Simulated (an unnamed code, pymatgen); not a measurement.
# Powder indexing, worked

The list is the powder pattern of one crystalline phase, taken with Cr Kα (mean) X-rays, λ = 2.291 Å. Its formula is GaAs2Pb. Its calculated density is 6.24 g/cm³.

Simulated with pymatgen: kinematic powder X-ray diffraction, neutral independent atoms without anomalous dispersion, Lorentz-polarisation factor of an unpolarised beam without monochromator; no thermal factor. Listed are lines of intensity 1 or more between 0° and 70°.

| 2θ (°) | d (Å) | I |
| --- | --- | --- |
| 20.682 | 6.3814 | 7.7 |
| 31.510 | 4.2188 | 13.1 |
| 37.991 | 3.5192 | 100.0 |
| 42.079 | 3.1907 | 3.9 |
| 45.163 | 2.9831 | 4.8 |
| 50.160 | 2.7024 | 14.1 |
| 53.504 | 2.5448 | 9.3 |
| 63.429 | 2.1791 | 42.8 |
| 65.166 | 2.1271 | 3.4 |
| 65.783 | 2.1094 | 21.4 |
| 69.773 | 2.0028 | 1.7 |

**Task.** Index the lines, give the cell and say what the absences tell of the space group.

A cell with tetragonal axes accounts for every line: 1/d² = (h² + k²)/a² + l²/c². Least squares over the listed lines gives 1/a² = 0.056187 and 1/c² = 0.024557 Å⁻².

| 2θ (°) | 1/d² obs | hkl | 1/d² calc |
| --- | --- | --- | --- |
| 20.682 | 0.02456 | 001 | 0.02456 |
| 31.510 | 0.05619 | 100 | 0.05619 |
| 37.991 | 0.08074 | 101 | 0.08074 |
| 42.079 | 0.09823 | 002 | 0.09823 |
| 45.163 | 0.11237 | 110 | 0.11237 |
| 50.160 | 0.13693 | 111 | 0.13693 |
| 53.504 | 0.15441 | 102 | 0.15441 |
| 63.429 | 0.21060 | 112 | 0.21060 |
| 65.166 | 0.22101 | 003 | 0.22101 |
| 65.783 | 0.22474 | 200 | 0.22475 |
| 69.773 | 0.24930 | 201 | 0.24930 |

Cell: a = 4.2187 Å, c = 6.3814 Å; volume 113.6 Å³.

In the true structure no condition holds for general hkl: the lattice is primitive. The space group sets no further condition on zones or rows. Absences alone leave P4, P-4, P4/m, P422, P4mm, P-42m, P-4m2 and P4/mmm; intensities must choose among them.

Z = ρV/(1.6605 M) = 6.24 × 113.6/(1.6605 × 426.77) = 1.00, so Z = 1.

Structure used (GaAs2Pb, P-4m2 (no. 115)):

| site | atom | x | y | z |
| --- | --- | --- | --- | --- |
| 1d | Pb | 0 | 0 | 1/2 |
| 2g | As | 0 | 1/2 | 0.2084 |
| 1b | Ga | 1/2 | 1/2 | 0 |

The structure is made up (other elements in a known structure type) and was relaxed with DFT (r2SCAN) in that symmetry; it need not be stable.

What the underlying runs cost (GaAs2Pb), all on 4 threads of Arm Neoverse V1, shared host:

| program | run | level | atoms | k-mesh | cutoff | wall time |
| --- | --- | --- | --- | --- | --- | --- |
| pymatgen | X-ray powder pattern | – | – | – | – | 1.5 s |
| unnamed code | cell relaxation | r2SCAN | 4 | 6×6×5 | 500 eV | 43 s |

[A formula made up here can match a known compound.]
